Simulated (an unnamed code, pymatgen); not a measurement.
## What does Li4BCl look like in a diffractometer?

Space group R-3m (no. 166), a = 3.8357 Å, c = 22.1659 Å.

| site | atom | x | y | z |
| --- | --- | --- | --- | --- |
| 3b | Cl | 2/3 | 1/3 | 5/6 |
| 3a | B | 0 | 0 | 0 |
| 6c | Li | 2/3 | 1/3 | 0.6970 |
| 6c | Li | 1/3 | 2/3 | 0.7723 |

The structure is made up (other elements in a known structure type) and was relaxed with DFT (PBE) in that symmetry; it need not be stable.

Predict the lines for Cu Kα1 X-rays, λ = 1.54056 Å, 0° to 80° (lines of intensity 1 or more), with no thermal factor.

```tsv
2θ (°)	d (Å)	I	hkl
11.968	7.3886	59.7	003
24.069	3.6943	44.2	006
27.121	3.2852	35.3	101
28.018	3.1820	100.0	012
31.371	2.8491	22.5	104
33.687	2.6583	31.2	015
36.451	2.4629	2.7	009
39.275	2.2920	25.7	107
42.448	2.1277	45.7	018
47.361	1.9179	39.5	110
49.032	1.8563	9.1	113
49.292	1.8472	3.2	0 0 12
49.388	1.8438	17.3	1 0 10
53.812	1.7022	19.5	116
55.429	1.6563	3.9	021
55.932	1.6426	10.3	202
57.914	1.5910	2.2	024
59.372	1.5553	5.3	205
61.034	1.5169	5.8	1 0 13
61.200	1.5132	2.9	119
62.834	1.4777	2.9	0 0 15
63.160	1.4709	5.8	027
65.224	1.4292	5.5	0 1 14
65.464	1.4246	11.1	208
70.756	1.3304	5.9	1 1 12
70.833	1.3292	5.3	0 2 10
74.088	1.2786	4.2	1 0 16
75.830	1.2535	2.9	211
76.257	1.2476	7.9	122
77.440	1.2314	1.1	0 0 18
77.961	1.2245	2.0	214
79.232	1.2080	4.3	125
```

The strongest lines are 012 at 28.02°, 003 at 11.97° and 018 at 42.45°. These are simulated lines (pymatgen; kinematic powder X-ray diffraction, neutral independent atoms without anomalous dispersion, Lorentz-polarisation factor of an unpolarised beam without monochromator). In this Laue class inequivalent planes fall at the same angle; a line is named by one strong member, which may differ between radiations.

Intensity goes as |F|² × multiplicity × Lorentz-polarisation factor, with F = Σ f exp(−B s²) × Σ exp 2πi(hx + ky + lz) over the elements, s = sin θ/λ (f in electrons):

| hkl | s (Å⁻¹) | Cl: f·T × phase sum | B: f·T × phase sum | Li: f·T × phase sum | abs F | m | LP | I |
| --- | --- | --- | --- | --- | --- | --- | --- | --- |
| 012 | 0.157 | 13.36 × (3.00) | 3.22 × (3.00) | 1.88 × (0.59) | 50.8 | 6 | 31.3 | 100.0 |
| 116 | 0.294 | 9.68 × (3.00) | 2.00 × (3.00) | 1.54 × (-1.51) | 32.7 | 12 | 7.4 | 19.5 |
| 003 | 0.068 | 16.13 × (-3.00) | 4.52 × (3.00) | 2.52 × (2.60) | 28.3 | 2 | 181.1 | 59.7 |

For 012, |F| is 70 % of what all atoms in phase would give; for 003 it is 31 %.

Measured cost of the runs behind these results (Li4BCl), all on 4 threads of Arm Neoverse V2, shared host:

| program | run | level | atoms | k-mesh | cutoff | wall time |
| --- | --- | --- | --- | --- | --- | --- |
| pymatgen | X-ray powder pattern | – | – | – | – | 1 s |
| unnamed code | cell relaxation | PBE | 6 | 9×9×9 | 420 eV | 17 s |

[Logs are printed without paths, hosts, clocks, repeated set-up lines and the standing remarks that a program may print on its own settings, such as how far it seeks lower states.]

[A formula made up here can match a known compound.]
